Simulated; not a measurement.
# Si2MoN4 (MoSi2N4 type monolayer): band gap by G0W0 on PBEsol, part 2 of 2

Wanted: the fundamental gap of Si2MoN4 (MoSi2N4 type monolayer) with a many-body correction, and what it costs.

PBEsol, then G0W0 on it, plane waves, PAW. Known limits of the many-body steps: not at the basis limit; coarse mesh for a sheet; no spin-orbit coupling.

So far. Step 3 (Bands along the symmetry lines): The gap is indirect, with the least direct gap 0.37 eV higher.

## 4. The quasiparticle correction

Now the one-shot GW correction: screening in the RPA, then the self-energy of the levels asked for.

This step: G0W0 on PBEsol, plane waves, PAW.

input.yaml

```yaml
crystal:
  lattice:
    - [2.8779880095, 0.0, 0.0]
    - [-1.4389940048, 2.492410728, 0.0]
    - [0.0, 0.0, 37.1]
  atoms:
    - { symbol: Mo, position: [0.0, 0.0, 0.5] }
    - { symbol: "N", position: [0.3333333333, 0.6666666667, 0.5332616174] }
    - { symbol: "N", position: [0.3333333333, 0.6666666667, 0.4667383826] }
    - { symbol: Si, position: [0.3333333333, 0.6666666667, 0.5800330166] }
    - { symbol: Si, position: [0.3333333333, 0.6666666667, 0.4199669834] }
    - { symbol: "N", position: [0.6666666667, 0.3333333333, 0.593829207] }
    - { symbol: "N", position: [0.6666666667, 0.3333333333, 0.406170793] }
  periodic: [true, true, false]
kpoints:
  mp_grid: { grid: [6, 6, 1] }
hamiltonian:
  xc: pbesol
scf:
  occupations: { method: fixed }
  convergence: { dr2_threshold: 1.0e-10 }
gw:
  n_empty_bands: 182
  ecut_chi: 45.0
  qp_bands: [v2, c2]
  qp_kpoints: band_edges
  screening: { model: contour_deformation }
```

Started as:

```
$ dft run input.yaml --threads 4 --pin off --max-ram 17510MiB --backend cpu --events-out ev --progress --plain --runs-dir out
```

Numbers of over 12 decimals in the logs are rounded to 6 here.

The program printed:

```text
[...]
Crystal: 7 atoms, lattice volume = 266.123 Å³
Basis set: ecut = 420 eV, 5223 PW (Γ)
Bands: 28, of which v1, the nominal top of the filled ones, is band 21 counted from 1 (20 counted from 0)
Symmetry: 12 space group operations
[...]
k-points: 7 of 36 (time reversal used)
[...]
SCF iter   1: F=—  HF=-7661.909946 eV  |F-HF|=—  |Δ(HF+E_count)|=         —  Δρ=6.85e-3  dr2=1.08e-1  ethr=1.77e-3  ⟨swp⟩=7.4  Hψ=1289  notcnv=0  defer=35
[...]
SCF iter  10: F=-7661.887118 eV  HF=-7661.887118 eV  |F-HF|=5.55e-11  |Δ(HF+E_count)|=  6.57e-10  Δρ=1.75e-7  dr2=8.30e-11  ethr=1.00e-12  ⟨swp⟩=21.9  Hψ=1627  notcnv=0
SCF 1 converged in 10 iterations: F = -7661.887118 eV  dr2 = 8.30e-11
[...]
G₀W₀ screening: q 1/7
[... further progress lines ...]
SCF converged after 10 iterations
Free energy (F): -7661.887118 eV
[...]
Internal energy: -7661.887118 eV  (E = F + TS)
E sigma→0 (E₀):  -7661.887118 eV
Fermi energy:    -5.417804 eV
[...]
--- Band table (eV; the first three rows and the last of 7) ---
  k-point 0: bands = [... 17 lower, -8.0714, -8.0714, -7.8047, -5.4178, -2.5573, -2.5573, -2.2573, -2.2573, ... 3 higher]
  k-point 1: bands = [... 17 lower, -8.5521, -8.4966, -7.6522, -6.0464, -2.7187, -2.6409, -2.2265, -1.5818, ... 3 higher]
  k-point 2: bands = [... 17 lower, -8.6578, -7.9424, -7.6464, -6.7311, -2.5370, -2.5057, -2.2839, -1.2780, ... 3 higher]
  k-point 6: bands = [... 17 lower, -8.5253, -8.0730, -7.7009, -5.7809, -3.6385, -1.2169, -0.3828, -0.2519, ... 3 higher]
  ° read free of the cell's end (the report's vacuum.weakly_bound_levels)
--- G₀W₀: contour deformation, 6 samples at zero and on the imaginary axis and 2 off it, 36 q-points, 182 empty bands' worth ---
  eigenvalues of the whole cell's RPA ε∞ on this k-mesh (on a slab, of 1 + 4πα/V) = 1.2058, 3.1813, 3.1813; static W/v taken at q = 0 is 0.483604
  gw.qp_kpoints: band_edges: 6 of 7 stored k-points solved, in 1 pass; an edge of the gap read off the rows below is read off those points alone
    valence top: of the k-points left out ik 4 came nearest to being solved in a further pass, in band 21 (counted from 1, as in the quasiparticle table): it holds the edge there only if its correction is more favourable than any solved in that band by at least 1.295 eV; those differ by 0.249 eV
    conduction bottom: of the k-points left out ik 4 came nearest to being solved in a further pass, in band 22 (counted from 1, as in the quasiparticle table): it holds the edge there only if its correction is more favourable than any solved in that band by at least 0.795 eV; those differ by 0.297 eV
    ik  band        ε_KS         Σx   Σc(E_QP)       V_xc       Z   E_QP_lin       E_QP  E_QP is
     0    20     -7.8047   -21.1776     3.6780   -17.3046  0.7627    -8.0005    -7.9997  root
     0    21     -5.4178   -20.9661     1.4297   -19.9391  0.7643    -5.0173    -5.0151  root
     0    22     -2.5573   -15.1790    -3.6659   -20.2072  0.7562    -1.1370    -1.1950  root
     0    23     -2.5573   -15.1790    -3.6659   -20.2072  0.7562    -1.1370    -1.1950  root
     1    20     -7.6522   -21.5764     3.6857   -17.8146  0.7606    -7.7283    -7.7282  root
     1    21     -6.0464   -20.8824     1.7292   -19.5087  0.7591    -5.6929    -5.6909  root
     1    22     -2.7187   -14.5938    -3.6476   -19.5206  0.7647    -1.3930    -1.4395  root
     1    23     -2.6409   -15.4213    -3.7400   -20.5290  0.7569    -1.2154    -1.2732  root
     2    20     -7.6464   -21.2630     3.6806   -17.3642  0.7603    -7.8655    -7.8646  root
     2    21     -6.7311   -20.2888     1.9157   -18.6167  0.7570    -6.4887    -6.4876  root
     2    22     -2.5370   -16.2544    -4.1821   -21.8519  0.7534    -1.0539    -1.1215  root
     2    23     -2.5057   -14.1940    -3.9504   -19.4453  0.7632    -1.1518    -1.2048  root
     3    20     -7.3913   -21.4313     3.7445   -17.4237  0.7618    -7.6558    -7.6544  root
     3    21     -6.4904   -20.1134     1.8481   -18.4842  0.7645    -6.2724    -6.2716  root
     3    22     -3.0809    -8.5961    -4.0569   -13.7715  0.7987    -1.9334    -1.9624  root
     3    23     -2.5694    -9.1395    -4.1360   -14.4837  0.7910    -1.3210    -1.3612  root
     5    20     -7.6152   -21.4951     3.7587   -17.4901  0.7595    -7.8629    -7.8617  root
     5    21     -6.4165   -20.8922     1.8207   -19.4198  0.7596    -6.0701    -6.0681  root
     5    22     -2.7901   -16.8255    -3.7066   -21.8980  0.7536    -1.3654    -1.4241  root
     5    23     -1.6624   -10.6808    -4.4730   -16.4284  0.7764    -0.3387    -0.3878  root
     6    20     -7.7009   -21.0126     3.4516   -17.2408  0.7606    -8.0234    -8.0211  root
     6    21     -5.7809   -20.9196     1.3614   -20.0262  0.7647    -5.3156    -5.3128  root
     6    22     -3.6385   -17.1415    -3.1051   -21.5736  0.7601    -2.2654    -2.3116  root
     6    23     -1.2169   -15.9563    -4.9089   -22.2234  0.7346     0.2253     0.1413  root
```

The job ended after 57 s (4 threads of Arm Neoverse V1, shared host; peak memory 1.5 GiB).

Numbers from this step:

```
bands summed                                 : 203
plane waves in the screening matrix          : 203
q-points in the mesh                         : 36
G0W0 gap on the mesh                         : 2.704 eV
k of the valence top                         : 0, 0, 0
k of the conduction bottom                   : 0.3333, 0.3333, 0
starting gap on the mesh                     : 1.779 eV
Z at the valence top                         : 0.7643
Z at the conduction bottom                   : 0.7601
least direct G0W0 gap on the computed points : 3.001 eV
```

The gap on the mesh goes from 1.78 eV to 2.70 eV, a correction of +0.92 eV. Between the two edge states, bare exchange in place of the xc potential would open the gap by 5.46 eV, and correlation takes back 4.53 eV.

Limits: finite bands, cutoff and mesh; coarse mesh for a sheet; no spin-orbit coupling. v1 is the top filled band, c1 the lowest empty one. Levels before and after the correction, in eV, zero at the valence-band top of each column:

|  | conduction bottom | valence top |
| --- | --- | --- |
| Kohn-Sham | 1.78 | 0.00 |
| G0W0 | 2.70 | 0.00 |

|  | level | occupation | energy (eV) |
| --- | --- | --- | --- |
| Kohn-Sham | Γ v2 | 2 | -2.387 |
| Kohn-Sham | Γ v1 | 2 | 0.000 |
| Kohn-Sham | Γ c1-c2 | 0 | 2.861 |
| Kohn-Sham | (0.333 0.333 0) v2 | 2 | -2.283 |
| Kohn-Sham | (0.333 0.333 0) v1 | 2 | -0.363 |
| Kohn-Sham | (0.333 0.333 0) c1 | 0 | 1.779 |
| Kohn-Sham | (0.333 0.333 0) c2 | 0 | 4.201 |
| G0W0 | Γ v2 | 2 | -2.985 |
| G0W0 | Γ v1 | 2 | 0.000 |
| G0W0 | Γ c1-c2 | 0 | 3.820 |
| G0W0 | (0.333 0.333 0) v2 | 2 | -3.006 |
| G0W0 | (0.333 0.333 0) v1 | 2 | -0.298 |
| G0W0 | (0.333 0.333 0) c1 | 0 | 2.704 |
| G0W0 | (0.333 0.333 0) c2 | 0 | 5.156 |

The parts of the quasiparticle energy at the two band edges (eV; QP = start + Σx + Σc − Vxc):

| run | edge | start | Σx | Σc | Vxc | Z | QP |
| --- | --- | --- | --- | --- | --- | --- | --- |
| G0W0 | valence top | -5.42 | -20.97 | 1.43 | -19.94 | 0.76 | -5.02 |
| G0W0 | conduction bottom | -3.64 | -17.14 | -3.11 | -21.57 | 0.76 | -2.31 |

## 5. Spin-orbit coupling

Spin-orbit coupling can split or shift the edges; a non-collinear run measures by how much.

This step: DFT, PBEsol with spin-orbit coupling, plane waves, PAW.

input.yaml, the sections that differ from step 4:

```yaml
kpoints:
  mp_grid: { grid: [9, 9, 1] }
  band_path:
    path: [[0.0, 0.0, 0.0], [0.5, 0.0, 0.0], [0.3333333333, 0.3333333333, 0.0]]
    npoints: 1
scf:
  occupations: { method: fixed }
  n_extra_bands: 12
magnetization:
  noncollinear: true
  spin_orbit: true
output:
  eigenvalues: true
  forces: true
  stress: true
  write_density: true
  write_potential: true
  elf: true
  volumetric_format: npy
# crystal, hamiltonian: as in step 4
# gw: removed
```

The program printed:

```text
[...]
non-collinear run that drives no moment, with spin-orbit: no starting moment large enough to seed its density (crystal.atoms[].spin), no starting occupations that ask for one, no magnetisation constraint and no magnetic field, so the semilocal B_xc is pinned to zero
Crystal: 7 atoms, lattice volume = 266.123 Å³
Basis set: ecut = 420 eV, 5223 PW (Γ), exchange–correlation on 40×40×500 points (8 copies of the dense FFT grid, shifted against one another)
Bands: 54, of which v1, the nominal top of the filled ones, is band 42 counted from 1 (41 counted from 0)
Symmetry: 12 space group operations + 12 with time reversal
[...]
k-points: 12 of 81 (time reversal used)
Projection manifold: j_resolved (fully-relativistic pseudo-atomic orbitals)
[...]
SCF iter   1: F=—  HF=-7672.226489 eV  |F-HF|=—  |Δ(HF+E_count)|=         —  Δρ=1.04e-1  dr2=3.38e1  dr2_m=0.00e0 (ungated)  ethr=3.10e-3  |M|=0.00e0 ∫|m|=0.00e0 μB  |m|>n=0.0e0 m-floor=0.0e0 τ_xc=0.0e0  β_m=0.30  ⟨swp⟩=8.2  Hψ=4628  notcnv=0  defer=90
[...]
spin=Noncollinear: Resta preconditioning applied to the charge; magnetization (m_x, m_y, m_z) channels mix plain (no charge-response kernel on spin).
SCF iter   2: F=—  HF=-7663.850282 eV  |F-HF|=—  |Δ(HF+E_count)|=    8.38e0  Δρ=3.32e-2  dr2=2.87e0  dr2_m=0.00e0 (ungated)  ethr=3.10e-3  |M|=0.00e0 ∫|m|=0.00e0 μB  |m|>n=0.0e0 m-floor=0.0e0 τ_xc=0.0e0  β_m=0.33  ⟨swp⟩=6.1  Hψ=2279  notcnv=0  defer=94
[...]
site 1: m = (+0.0000, +0.0000, +0.0000) μB, |m| = 0.0000 μB  (R = 0.72 Å)
  site 2: m = (+0.0000, +0.0000, +0.0000) μB, |m| = 0.0000 μB  (R = 0.72 Å)
  site 3: m = (+0.0000, +0.0000, +0.0000) μB, |m| = 0.0000 μB  (R = 0.72 Å)
  site 4: m = (+0.0000, +0.0000, +0.0000) μB, |m| = 0.0000 μB  (R = 0.72 Å)
  site 5: m = (+0.0000, +0.0000, +0.0000) μB, |m| = 0.0000 μB  (R = 0.72 Å)
  site 6: m = (+0.0000, +0.0000, +0.0000) μB, |m| = 0.0000 μB  (R = 0.72 Å)
Free energy (F): -7663.040285 eV
[...]
Internal energy: -7663.040285 eV  (E = F + TS)
E sigma→0 (E₀):  -7663.040285 eV
Fermi energy:    -5.415191 eV
[...]
--- Forces (eV/Å), atoms counted from 1 ---
  atom   1  Mo    -0.00000000     0.00000000     0.00000000
  atom   2  N     -0.00000000     0.00000000     0.02020019
  atom   3  N     -0.00000000     0.00000000    -0.02020019
  atom   4  Si    -0.00000000     0.00000000     0.08668104
  atom   5  Si    -0.00000000     0.00000000    -0.08668104
  atom   6  N      0.00000000     0.00000000     0.03736261
  atom   7  N     -0.00000000     0.00000000    -0.03736261
  max |Σ_I F_I| component: 6.57e-16 eV/Å
--- 2D stress c σ (N/m, compression-positive) ---
        3.285832       0.000000       0.000000
        0.000000       3.285832       0.000000
        0.000000       0.000000       0.000000
  P = ½ c Tr σ = 3.2858 N/m
--- Band table (eV; the first three rows and the last of 12) ---
  k-point 0: bands = [... 38 lower, -7.8041, -7.8041, -5.4152, -5.4152, -2.6053, -2.6053, -2.5152, -2.5152, ... 8 higher]
  k-point 1: bands = [... 38 lower, -7.5972, -7.5972, -5.6829, -5.6829, -2.7482, -2.7482, -2.5917, -2.5917, ... 8 higher]
  k-point 2: bands = [... 38 lower, -7.7299, -7.7299, -6.4324, -6.4324, -2.6979, -2.6979, -2.6123, -2.6123, ... 8 higher]
  k-point 11: bands = [... 38 lower, -7.7153, -7.6848, -5.8438, -5.7159, -3.6381, -3.6354, -1.3096, -1.1262, ... 8 higher]
[key lines of the parts left out:]
SCF converged after 11 iterations
Magnetization: |M| = 0.0000 μB,  M = (+0.0000, +0.0000, +0.0000) μB
```

It took 37 s on 4 threads; peak memory 1.6 GiB; 2.3 min of CPU time.

This step gave:

```yaml
gap: 1.777 eV
valence_top_at: Γ
conduction_bottom_at: K
least_direct_gap: 2.078 eV
cell_height: 37.1 Å
thickness_between_outer_atoms: 6.962 Å
ionisation_potential_top_face: 5.415 eV
electron_affinity_top_face: 3.638 eV
```

The gap is that of PBEsol.

With spin-orbit coupling the PBEsol gap goes from 1.780 eV to 1.777 eV, a change of −0.003 eV, read at the same corners and edge points and on the mesh. Added to the G0W0 gap, 2.704 eV, it gives 2.701 eV.

## 6. Outcome

```
PBEsol gap                 : 1.78 eV, indirect
G0W0 gap on the mesh       : 2.70 eV, from k = Γ to k = (0.333, 0.333, 0.000)
with the spin-orbit change : 2.70 eV
GW settings                : 6×6×1 mesh, 182 empty bands, screening to 45 eV
known limits               : not at the basis limit; coarse mesh for a sheet
```

In words: The correction moves the gap on the mesh from 1.78 eV to 2.70 eV (+0.92 eV): the valence edge shifts by +0.40 eV and the conduction edge by +1.33 eV on the run's own scale; in a sheet such absolute shifts are far from their band limit. Z is 0.76 and 0.76 at the edges, as usual for well-defined quasiparticles. The GW step took 57 s, about 7.2 times the 7.8 s of the PBEsol step. Bands and cutoff are finite, so the gap is not at the basis limit. The miss can reach some tenths of an eV and take either sign; the mesh is an error of its own. The mesh in the plane is coarse for a sheet; gap and any exciton binding can still move on denser ones.

[Paths, hosts, dates, memory and timing lines, banners, echoed tables and standing remarks are left out of the program output.]

[Logs are printed without paths, hosts, clocks, repeated set-up lines and the standing remarks that a program may print on its own settings, such as how far it seeks lower states.]

[Runs of the session that timed out or met a known fault of the program may be left out.]

[Cells called generated may have been cut or substituted from an entry of the Crystallography Open Database or the Materials Project.]

[Hosts, paths, dates, database ids (printed as entryN), source tags and the programs' standing remarks are cut or masked in the printed files.]
